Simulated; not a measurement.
In doubt: masses and optical values from hybrid runs of this build are listed as unsure (in some of the runs), which bears on the screening that GW takes from such a start.

In2S3 (alpha (ferroelectric) quintuple layer), computed twice by G0W0.

The cell holds 5 atoms: 3 S and 2 In. Its edges and angles: a = 3.928 Å, b = 3.928 Å, c = 36.000 Å, α = 90.0°, β = 90.0°, γ = 120.0°. Vacuum lies along c.

```xyz
5
Lattice="3.9281 0.0000 0.0000 -1.9640 3.4018 0.0000 0.0000 0.0000 36.0000" Properties=species:S:1:pos:R:3
S     0.0000    0.0000   21.1940
In    0.0000    2.2679   20.0487
S     0.0000    2.2679   17.6384
In    1.9640    1.1339   16.0113
S     0.0000    0.0000   14.8060
```

The structure was relaxed with PBE. The runs that relaxed it are not among those shown. PAW set soft_2, made with PBE.

The first (start PBE, 3×3×1 mesh, 266 empty bands, screening to 39 eV; 8 threads of Intel Xeon 6975P-C (Granite Rapids), shared host) gave, on its mesh: starting gap 1.23 eV, G0W0 gap 2.03 eV, mean of 1 + 4πα/V (set by the cell height) 2.65, 15 s.

Question: The second changes start from PBE to HSE06 and mesh from 3×3×1 to 6×6×1. What does it give?

It gave: starting gap 1.97 eV, G0W0 gap 2.73 eV, mean of 1 + 4πα/V (set by the cell height) 1.81, 4.8 min. The G0W0 gap moves by +0.71 eV, +0.74 eV from the start and −0.03 eV from the correction. Σc changes by −0.54 eV at the valence top and +0.31 eV at the conduction bottom, and Σx − Vxc between them by −0.88 eV.

Limits: not at the basis limit; coarse mesh for a sheet; no spin-orbit coupling.

[Paths, hosts, dates, memory and timing lines, banners, echoed tables and standing remarks are left out of the program output.]

[Logs are printed without paths, hosts, clocks, repeated set-up lines and the standing remarks that a program may print on its own settings, such as how far it seeks lower states.]

[Runs of the session that timed out or met a known fault of the program may be left out.]

[Cells called generated may have been cut or substituted from an entry of the Crystallography Open Database or the Materials Project.]

[Hosts, paths, dates, database ids (printed as entryN), source tags and the programs' standing remarks are cut or masked in the printed files.]
